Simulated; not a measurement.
# Convergence of a linear-scaling basis for random alloy of the diamond Si-Ge line, x = 0.125 (64 atoms), part 2 of 3

Aim: test how closely localised support functions follow the reference on random alloy of the diamond Si-Ge line, x = 0.125 (64 atoms), and at what cost. A setting counts as converged where the r.m.s. difference of forces stays under 1 % of the r.m.s. force.

Kohn-Sham DFT, PBE, PAW (set soft_2), plane waves.

The cell: 56 Si and 8 Ge. The host structure and its lattice constant were typed by rule, without a check against the phase diagram. Sampling is at Γ alone, for a cell whose shortest periodic width is 11 Å.

So far. Step 4 (Support functions medium): Forces differ from the reference by 0.1 meV/Å r.m.s., 0.027 % of their size, well within a tolerance of 1 %; the energy by -0.052 meV/atom. It took 4.5 times the reference's time (shared host, so rough). The two runs also began from different starting densities, which bears on cycles and time. Step 5 (Support functions low): Forces differ from the reference by 0.10 meV/Å r.m.s., 0.029 % of their size, well within a tolerance of 1 %; the energy by -0.052 meV/atom.

## 6. Support functions high

With localised support functions most steps grow linearly with size, though the diagonalisation grows faster unless the density matrix is cut; this run measures error and cost at this size. Besides, the program derives a nominal cutoff of 420 eV for this run, against the reference's 750.

This step: Kohn-Sham DFT, PBE, PAW (set soft_2), localised support functions (high).

The input, input.yaml:

```yaml
crystal:
  lattice:
    - [11.01075, 0.0, 0.0]
    - [0.0, 11.01075, 0.0]
    - [0.0, 0.0, 11.01075]
  atoms:
    [... the 64 atom lines of step 2 ...]
kpoints:
  mp_grid: { grid: [1, 1, 1] }
hamiltonian:
  xc: pbe
scf:
  occupations: { method: fixed }
  eigensolver: { kind: { support_functions: { accuracy: high } } }
  max_iter: 150
output:
  forces: true
  eigenvalues: true
```

Run with:

```
$ dft run input.yaml --threads 4 --pin off --max-ram 8192MiB --backend cpu --events-out ev --progress --plain --runs-dir out
```

Numbers of over 12 decimals in the logs are rounded to 6 here.

Output:

```text
[...]
Crystal: 64 atoms, lattice volume = 1334.906 Å³
Basis set: ecut = 420 eV, 26001 PW (Γ), exchange–correlation on 150×150×150 points (8 copies of the dense FFT grid, shifted against one another)
Bands: 202, of which v1, the nominal top of the filled ones, is band 168 counted from 1 (167 counted from 0)
Symmetry: 1 space group operations
k-points: 1
[...]
SCF iter   1: F=—  HF=-69949.762161 eV  |F-HF|=—  |Δ(HF+E_count)|=         —  Δρ=3.90e-2  dr2=1.93e1  ethr=1.00e-1
[...]
SCF iter  13: F=—  HF=-69957.183701 eV  |F-HF|=—  |Δ(HF+E_count)|=   8.12e-6  Δρ=4.98e-7  dr2=3.02e-9  ethr=1.15e-10  κ⁻¹=4.6e-7(r=7)
SCF iter  14: F=-69957.183708 eV  HF=-69957.183708 eV  |F-HF|=9.13e-8  |Δ(HF+E_count)|=   6.94e-6  Δρ=1.20e-6  dr2=7.46e-9  ethr=1.00e-12
SCF 1 converged in 14 iterations: F = -69957.183770 eV  dr2 = 7.46e-9
[...]
SCF converged after 14 iterations
[...]
Free energy (F): -69957.183770 eV
[...]
Internal energy: -69957.183770 eV  (E = F + TS)
E sigma→0 (E₀):  -69957.183770 eV
Fermi energy:    6.376720 eV
[...]
Σ components = -69957.183770   (vs F -69957.183770, Δ=0.00e0)
--- Forces (eV/Å), atoms counted from 1 ---
  atom   1  Si     0.22952818    -0.13945335     0.73188160
  atom   2  Si    -0.32121599     0.15816245     0.00099405
  atom   3  Si    -0.08476962     0.31003477     0.03052958
  atom   4  Si    -0.21677655    -0.45027543    -0.54818589
[...]
atom  64  Si    -0.18535607    -0.41884052    -0.13666377
  max |Σ_I F_I| component: 2.42e-5 eV/Å
--- Band table (eV) ---
[...]
```

Wall time 4.9 min (4 threads of Arm Neoverse N1, shared host); peak memory 4.3 GiB.

Keys that differ from the reference: basis.ecutwfc removed, support_functions.accuracy = "high" and scf.max_iter = 150.

Forces differ from the reference by 0.013 meV/Å r.m.s., 0.0037 % of their size, well within a tolerance of 1 %; the energy by -0.057 meV/atom. It took 10 times the reference's time (shared host, so rough). The two runs also began from different starting densities, which bears on cycles and time.

## 7. Support functions medium, radius 3.99 Å

The radius confines each support function; a larger one gives more freedom and more work per atom. Besides, the program derives a nominal cutoff of 420 eV for this run, against the reference's 750.

This step: Kohn-Sham DFT, PBE, PAW (set soft_2), localised support functions (medium).

input.yaml, the sections that differ from step 6:

```yaml
scf:
  occupations: { method: fixed }
  eigensolver: { kind: { support_functions: { accuracy: medium, radius: 3.99 } } }
  max_iter: 150
# crystal, kpoints, hamiltonian, output: as in step 6
```

Output:

```text
[...]
Crystal: 64 atoms, lattice volume = 1334.906 Å³
Basis set: ecut = 420 eV, 26001 PW (Γ), exchange–correlation on 150×150×150 points (8 copies of the dense FFT grid, shifted against one another)
Bands: 202, of which v1, the nominal top of the filled ones, is band 168 counted from 1 (167 counted from 0)
Symmetry: 1 space group operations
k-points: 1
[...]
SCF iter   1: F=—  HF=-69947.730650 eV  |F-HF|=—  |Δ(HF+E_count)|=         —  Δρ=3.91e-2  dr2=1.90e1  ethr=1.00e-1
[...]
SCF iter  11: F=—  HF=-69957.170561 eV  |F-HF|=—  |Δ(HF+E_count)|=   9.45e-4  Δρ=7.02e-6  dr2=3.29e-7  ethr=4.25e-10  κ⁻¹=4.4e-7(r=7)
SCF iter  12: F=-69957.171317 eV  HF=-69957.171317 eV  |F-HF|=5.25e-7  |Δ(HF+E_count)|=   7.57e-4  Δρ=3.51e-6  dr2=9.23e-8  ethr=9.79e-11
SCF 1 converged in 12 iterations: F = -69957.183480 eV  dr2 = 9.23e-8
[...]
SCF converged after 12 iterations
[...]
Free energy (F): -69957.183480 eV
[...]
Internal energy: -69957.183480 eV  (E = F + TS)
E sigma→0 (E₀):  -69957.183480 eV
Fermi energy:    6.376767 eV
[...]
Σ components = -69957.183480   (vs F -69957.183480, Δ=0.00e0)
--- Forces (eV/Å), atoms counted from 1 ---
  atom   1  Si     0.22936594    -0.13957177     0.73215252
  atom   2  Si    -0.32137275     0.15809417     0.00078081
  atom   3  Si    -0.08466748     0.31006376     0.03061490
  atom   4  Si    -0.21684559    -0.45035525    -0.54816292
[...]
atom  64  Si    -0.18540172    -0.41888081    -0.13650029
  max |Σ_I F_I| component: 1.94e-3 eV/Å
--- Band table (eV) ---
[...]
```

Wall time 2 min (4 threads); peak memory 2.6 GiB.

Keys that differ from the reference: basis.ecutwfc removed, support_functions.accuracy = "medium", support_functions.radius = 3.99 and scf.max_iter = 150.

Forces differ from the reference by 0.13 meV/Å r.m.s., 0.035 % of their size, well within a tolerance of 1 %; the energy by -0.052 meV/atom. It took 4.2 times the reference's time (shared host, so rough). The two runs also began from different starting densities, which bears on cycles and time.

## 8. Support functions medium, radius 4.32 Å

The radius confines each support function; a larger one gives more freedom and more work per atom. Besides, the program derives a nominal cutoff of 420 eV for this run, against the reference's 750.

input.yaml, the sections that differ from step 7:

```yaml
scf:
  occupations: { method: fixed }
  eigensolver: { kind: { support_functions: { accuracy: medium, radius: 4.32 } } }
  max_iter: 150
# crystal, kpoints, hamiltonian, output: as in step 7
```

Output:

```text
[...]
Crystal: 64 atoms, lattice volume = 1334.906 Å³
Basis set: ecut = 420 eV, 26001 PW (Γ), exchange–correlation on 150×150×150 points (8 copies of the dense FFT grid, shifted against one another)
Bands: 202, of which v1, the nominal top of the filled ones, is band 168 counted from 1 (167 counted from 0)
Symmetry: 1 space group operations
k-points: 1
[...]
SCF iter   1: F=—  HF=-69949.827777 eV  |F-HF|=—  |Δ(HF+E_count)|=         —  Δρ=3.92e-2  dr2=1.91e1  ethr=1.00e-1
[...]
SCF iter  11: F=—  HF=-69957.180991 eV  |F-HF|=—  |Δ(HF+E_count)|=   2.33e-4  Δρ=6.07e-6  dr2=2.52e-7  ethr=3.25e-10  κ⁻¹=2.6e-7(r=7)
SCF iter  12: F=-69957.181182 eV  HF=-69957.181183 eV  |F-HF|=4.63e-7  |Δ(HF+E_count)|=   1.91e-4  Δρ=3.53e-6  dr2=8.51e-8  ethr=7.51e-11
SCF 1 converged in 12 iterations: F = -69957.183483 eV  dr2 = 8.51e-8
[...]
SCF converged after 12 iterations
[...]
Free energy (F): -69957.183483 eV
[...]
Internal energy: -69957.183483 eV  (E = F + TS)
E sigma→0 (E₀):  -69957.183483 eV
Fermi energy:    6.376734 eV
[...]
Σ components = -69957.183483   (vs F -69957.183483, Δ=0.00e0)
--- Forces (eV/Å), atoms counted from 1 ---
  atom   1  Si     0.22951886    -0.13944254     0.73190250
  atom   2  Si    -0.32120495     0.15817843     0.00097670
  atom   3  Si    -0.08480095     0.31007674     0.03056087
  atom   4  Si    -0.21683462    -0.45034350    -0.54811493
[...]
atom  64  Si    -0.18539454    -0.41882246    -0.13676274
  max |Σ_I F_I| component: 1.78e-4 eV/Å
--- Band table (eV) ---
[...]
```

Elapsed: 2.5 min, on 4 threads; peak memory 3 GiB.

Keys that differ from the reference: basis.ecutwfc removed, support_functions.accuracy = "medium", support_functions.radius = 4.32 and scf.max_iter = 150.

Forces differ from the reference by 0.063 meV/Å r.m.s., 0.017 % of their size, well within a tolerance of 1 %; the energy by -0.052 meV/atom. It took 5.2 times the reference's time (shared host, so rough). The two runs also began from different starting densities, which bears on cycles and time.

## 9. Support functions medium, radius 4.61 Å

The radius confines each support function; a larger one gives more freedom and more work per atom. Besides, the program derives a nominal cutoff of 420 eV for this run, against the reference's 750.

input.yaml, the sections that differ from step 8:

```yaml
scf:
  occupations: { method: fixed }
  eigensolver: { kind: { support_functions: { accuracy: medium, radius: 4.61 } } }
  max_iter: 150
# crystal, kpoints, hamiltonian, output: as in step 8
```

Output:

```text
[...]
Crystal: 64 atoms, lattice volume = 1334.906 Å³
Basis set: ecut = 420 eV, 26001 PW (Γ), exchange–correlation on 150×150×150 points (8 copies of the dense FFT grid, shifted against one another)
Bands: 202, of which v1, the nominal top of the filled ones, is band 168 counted from 1 (167 counted from 0)
Symmetry: 1 space group operations
k-points: 1
[...]
SCF iter   1: F=—  HF=-69949.942137 eV  |F-HF|=—  |Δ(HF+E_count)|=         —  Δρ=3.90e-2  dr2=1.92e1  ethr=1.00e-1
[...]
SCF iter   9: F=—  HF=-69957.183046 eV  |F-HF|=—  |Δ(HF+E_count)|=   5.17e-5  Δρ=1.21e-5  dr2=1.70e-6  ethr=1.62e-8  κ⁻¹=4.7e-7(r=7)
SCF iter  10: F=-69957.183107 eV  HF=-69957.183108 eV  |F-HF|=1.24e-6  |Δ(HF+E_count)|=   6.20e-5  Δρ=6.80e-6  dr2=9.42e-7  ethr=5.06e-10
SCF 1 converged in 10 iterations: F = -69957.183482 eV  dr2 = 9.42e-7
[...]
SCF converged after 10 iterations
[...]
Free energy (F): -69957.183482 eV
[...]
Internal energy: -69957.183482 eV  (E = F + TS)
E sigma→0 (E₀):  -69957.183482 eV
Fermi energy:    6.376691 eV
[...]
Σ components = -69957.183482   (vs F -69957.183482, Δ=0.00e0)
--- Forces (eV/Å), atoms counted from 1 ---
  atom   1  Si     0.22952765    -0.13944368     0.73187710
  atom   2  Si    -0.32123906     0.15818134     0.00097854
  atom   3  Si    -0.08477153     0.31006825     0.03051563
  atom   4  Si    -0.21680905    -0.45025105    -0.54818961
[...]
atom  64  Si    -0.18535433    -0.41882939    -0.13667815
  max |Σ_I F_I| component: 1.01e-4 eV/Å
--- Band table (eV) ---
[...]
```

Run time: 2.6 min. Hardware: 4 threads; peak memory 3.3 GiB.

Keys that differ from the reference: basis.ecutwfc removed, support_functions.accuracy = "medium", support_functions.radius = 4.61 and scf.max_iter = 150.

Forces differ from the reference by 0.029 meV/Å r.m.s., 0.0079 % of their size, well within a tolerance of 1 %; the energy by -0.052 meV/atom. It took 5.6 times the reference's time (shared host, so rough). The two runs also began from different starting densities, which bears on cycles and time.

## 10. Support functions medium, radius 4.94 Å

The radius confines each support function; a larger one gives more freedom and more work per atom. Besides, the program derives a nominal cutoff of 420 eV for this run, against the reference's 750.

input.yaml, the sections that differ from step 9:

```yaml
scf:
  occupations: { method: fixed }
  eigensolver: { kind: { support_functions: { accuracy: medium, radius: 4.94 } } }
  max_iter: 150
# crystal, kpoints, hamiltonian, output: as in step 9
```

Output:

```text
[...]
Crystal: 64 atoms, lattice volume = 1334.906 Å³
Basis set: ecut = 420 eV, 26001 PW (Γ), exchange–correlation on 150×150×150 points (8 copies of the dense FFT grid, shifted against one another)
Bands: 202, of which v1, the nominal top of the filled ones, is band 168 counted from 1 (167 counted from 0)
Symmetry: 1 space group operations
k-points: 1
[...]
SCF iter   1: F=—  HF=-69949.755152 eV  |F-HF|=—  |Δ(HF+E_count)|=         —  Δρ=3.90e-2  dr2=1.93e1  ethr=1.00e-1
[...]
SCF iter   9: F=—  HF=-69957.183402 eV  |F-HF|=—  |Δ(HF+E_count)|=   7.07e-5  Δρ=2.48e-5  dr2=4.58e-6  ethr=1.46e-8  κ⁻¹=2.0e-7(r=7)
SCF iter  10: F=-69957.183409 eV  HF=-69957.183410 eV  |F-HF|=1.12e-6  |Δ(HF+E_count)|=   8.36e-6  Δρ=6.77e-6  dr2=6.94e-7  ethr=1.36e-9
SCF 1 converged in 10 iterations: F = -69957.183483 eV  dr2 = 6.94e-7
[...]
SCF converged after 10 iterations
[...]
Free energy (F): -69957.183483 eV
[...]
Internal energy: -69957.183483 eV  (E = F + TS)
E sigma→0 (E₀):  -69957.183483 eV
Fermi energy:    6.376705 eV
[...]
Σ components = -69957.183483   (vs F -69957.183483, Δ=0.00e0)
--- Forces (eV/Å), atoms counted from 1 ---
  atom   1  Si     0.22952477    -0.13945219     0.73187634
  atom   2  Si    -0.32124043     0.15816502     0.00096205
  atom   3  Si    -0.08476858     0.31005779     0.03052763
  atom   4  Si    -0.21679471    -0.45024475    -0.54819160
[...]
atom  64  Si    -0.18535605    -0.41883945    -0.13666679
  max |Σ_I F_I| component: 9.25e-5 eV/Å
--- Band table (eV) ---
[...]
```

It took 3.3 min on 4 threads; peak memory 3.8 GiB.

Keys that differ from the reference: basis.ecutwfc removed, support_functions.accuracy = "medium", support_functions.radius = 4.94 and scf.max_iter = 150.

Forces differ from the reference by 0.022 meV/Å r.m.s., 0.006 % of their size, well within a tolerance of 1 %; the energy by -0.052 meV/atom. It took 7.0 times the reference's time (shared host, so rough). The two runs also began from different starting densities, which bears on cycles and time.

## 11. Support functions medium, radius 5.55 Å

The radius confines each support function; a larger one gives more freedom and more work per atom. Besides, the program derives a nominal cutoff of 420 eV for this run, against the reference's 750.

input.yaml, the sections that differ from step 10:

```yaml
scf:
  occupations: { method: fixed }
  eigensolver: { kind: { support_functions: { accuracy: medium, radius: 5.55 } } }
  max_iter: 150
# crystal, kpoints, hamiltonian, output: as in step 10
```

Output:

```text
[...]
Crystal: 64 atoms, lattice volume = 1334.906 Å³
Basis set: ecut = 420 eV, 26001 PW (Γ), exchange–correlation on 150×150×150 points (8 copies of the dense FFT grid, shifted against one another)
Bands: 202, of which v1, the nominal top of the filled ones, is band 168 counted from 1 (167 counted from 0)
Symmetry: 1 space group operations
k-points: 1
[...]
SCF iter   1: F=—  HF=-69949.707678 eV  |F-HF|=—  |Δ(HF+E_count)|=         —  Δρ=3.92e-2  dr2=1.97e1  ethr=1.00e-1
[...]
SCF iter  11: F=—  HF=-69957.183478 eV  |F-HF|=—  |Δ(HF+E_count)|=   2.39e-6  Δρ=4.38e-6  dr2=1.49e-7  ethr=5.98e-10  κ⁻¹=2.2e-6(r=7)
SCF iter  12: F=-69957.183479 eV  HF=-69957.183479 eV  |F-HF|=1.40e-7  |Δ(HF+E_count)|=   2.58e-7  Δρ=2.35e-6  dr2=3.37e-8  ethr=4.44e-11
SCF 1 converged in 12 iterations: F = -69957.183483 eV  dr2 = 3.37e-8
[...]
SCF converged after 12 iterations
[...]
Free energy (F): -69957.183483 eV
[...]
Internal energy: -69957.183483 eV  (E = F + TS)
E sigma→0 (E₀):  -69957.183483 eV
Fermi energy:    6.376728 eV
[...]
Σ components = -69957.183483   (vs F -69957.183483, Δ=0.00e0)
--- Forces (eV/Å), atoms counted from 1 ---
  atom   1  Si     0.22952902    -0.13945758     0.73186711
  atom   2  Si    -0.32120970     0.15815193     0.00098797
  atom   3  Si    -0.08476830     0.31003807     0.03054466
  atom   4  Si    -0.21680262    -0.45028156    -0.54814952
[...]
atom  64  Si    -0.18534337    -0.41883002    -0.13667065
  max |Σ_I F_I| component: 9.24e-5 eV/Å
--- Band table (eV) ---
[...]
```

It took 6.1 min on 4 threads; peak memory 4.8 GiB; 24 min of CPU time.

Keys that differ from the reference: basis.ecutwfc removed, support_functions.accuracy = "medium", support_functions.radius = 5.55 and scf.max_iter = 150.

Forces differ from the reference by 0.03 meV/Å r.m.s., 0.0081 % of their size, well within a tolerance of 1 %; the energy by -0.052 meV/atom. It took 13 times the reference's time (shared host, so rough). The two runs also began from different starting densities, which bears on cycles and time.

## 12. Support functions medium, radius 6.17 Å

The radius confines each support function; a larger one gives more freedom and more work per atom. Besides, the program derives a nominal cutoff of 420 eV for this run, against the reference's 750.

input.yaml, the sections that differ from step 11:

```yaml
scf:
  occupations: { method: fixed }
  eigensolver: { kind: { support_functions: { accuracy: medium, radius: 6.17 } } }
  max_iter: 150
# crystal, kpoints, hamiltonian, output: as in step 11
```

Output:

```text
[...]
Crystal: 64 atoms, lattice volume = 1334.906 Å³
Basis set: ecut = 420 eV, 26001 PW (Γ), exchange–correlation on 150×150×150 points (8 copies of the dense FFT grid, shifted against one another)
Bands: 202, of which v1, the nominal top of the filled ones, is band 168 counted from 1 (167 counted from 0)
Symmetry: 1 space group operations
k-points: 1
[...]
SCF iter   1: F=—  HF=-69949.782585 eV  |F-HF|=—  |Δ(HF+E_count)|=         —  Δρ=3.93e-2  dr2=1.99e1  ethr=1.00e-1
[...]
SCF iter  10: F=—  HF=-69957.183487 eV  |F-HF|=—  |Δ(HF+E_count)|=   3.13e-6  Δρ=1.75e-5  dr2=2.96e-6  ethr=7.50e-10  κ⁻¹=2.4e-7(r=7)
SCF iter  11: F=-69957.183483 eV  HF=-69957.183483 eV  |F-HF|=1.28e-7  |Δ(HF+E_count)|=   3.99e-6  Δρ=2.81e-6  dr2=8.66e-8  ethr=7.50e-10
SCF 1 converged in 11 iterations: F = -69957.183483 eV  dr2 = 8.66e-8
[...]
SCF converged after 11 iterations
[...]
Free energy (F): -69957.183483 eV
[...]
Internal energy: -69957.183483 eV  (E = F + TS)
E sigma→0 (E₀):  -69957.183483 eV
Fermi energy:    6.376743 eV
[...]
Σ components = -69957.183483   (vs F -69957.183483, Δ=0.00e0)
--- Forces (eV/Å), atoms counted from 1 ---
  atom   1  Si     0.22952711    -0.13946062     0.73187162
  atom   2  Si    -0.32120858     0.15814922     0.00097712
  atom   3  Si    -0.08477333     0.31003663     0.03054914
  atom   4  Si    -0.21679644    -0.45026507    -0.54815464
[...]
atom  64  Si    -0.18534082    -0.41882545    -0.13666812
  max |Σ_I F_I| component: 9.90e-5 eV/Å
--- Band table (eV) ---
[...]
```

Elapsed: 9.1 min, on 4 threads; peak memory 6 GiB.

Keys that differ from the reference: basis.ecutwfc removed, support_functions.accuracy = "medium", support_functions.radius = 6.17 and scf.max_iter = 150.

Forces differ from the reference by 0.025 meV/Å r.m.s., 0.0069 % of their size, well within a tolerance of 1 %; the energy by -0.052 meV/atom. It took 19 times the reference's time (shared host, so rough). The two runs also began from different starting densities, which bears on cycles and time.

## 13. What each setting buys

Differences are against the plane-wave reference (Kohn-Sham DFT, PBE, PAW (set soft_2), plane waves), whose r.m.s. force component is 0.367 eV/Å. Energies are set beside the reference only for runs with its functional, potentials and electron count. Times are for 4 threads of Arm Neoverse N1, shared host. The reference's time includes the DOS, the stress and grids, which some other runs skip.

| run | Δ force, r.m.s. (meV/Å) | share of r.m.s. force (%) | Δ energy (meV/atom) | Δ gap (eV) | cycles | time | host memory (GiB) |
| --- | --- | --- | --- | --- | --- | --- | --- |
| reference | - | - | - | - | 8 | 23 s | 1.2 |
| plane waves at 750 eV (750 eV) | 0.045 | 0.0122 | -0.372 | 0 | 8 | 29 s | 2.5 |

## 14. What each setting buys

Differences are against the run with plane waves at 750 eV (Kohn-Sham DFT, PBE, PAW (set soft_2), plane waves), whose r.m.s. force component is 0.367 eV/Å. Energies are set beside the reference only for runs with its functional, potentials and electron count. Times are for 4 threads of Arm Neoverse N1, shared host.

| run | Δ force, r.m.s. (meV/Å) | share of r.m.s. force (%) | Δ energy (meV/atom) | Δ gap (eV) | cycles | time | host memory (GiB) |
| --- | --- | --- | --- | --- | --- | --- | --- |
| reference | - | - | - | - | 8 | 29 s | 2.5 |
| support functions medium | 0.1 | 0.0272 | -0.0525 | 0 | 12 | 2.2 min | 2.7 |
| support functions low | 0.105 | 0.0285 | -0.0525 | 0 | 10 | 1.9 min | 2.7 |
| support functions high | 0.013 | 0.0037 | -0.057 | 0 | 14 | 4.9 min | 4.3 |
| support functions medium, radius 3.99 Å | 0.13 | 0.0355 | -0.0525 | -1.0e-4 | 12 | 2 min | 2.6 |
| support functions medium, radius 4.32 Å | 0.063 | 0.0172 | -0.0525 | 0 | 12 | 2.5 min | 3.0 |
| support functions medium, radius 4.61 Å | 0.029 | 0.0079 | -0.0525 | 0 | 10 | 2.6 min | 3.3 |
| support functions medium, radius 4.94 Å | 0.022 | 0.006 | -0.0525 | 1.0e-4 | 10 | 3.3 min | 3.8 |
| support functions medium, radius 5.55 Å | 0.03 | 0.0081 | -0.0525 | 0 | 12 | 6.1 min | 4.8 |
| support functions medium, radius 6.17 Å | 0.025 | 0.0069 | -0.0525 | 1.0e-4 | 11 | 9.1 min | 6.0 |

(Part 2 of 3 ends here.)

[Logs are printed without paths, hosts, clocks, repeated set-up lines and the standing remarks that a program may print on its own settings, such as how far it seeks lower states.]

[Hosts, paths, dates, database ids (printed as entryN), source tags and the programs' standing remarks are cut or masked in the printed files.]
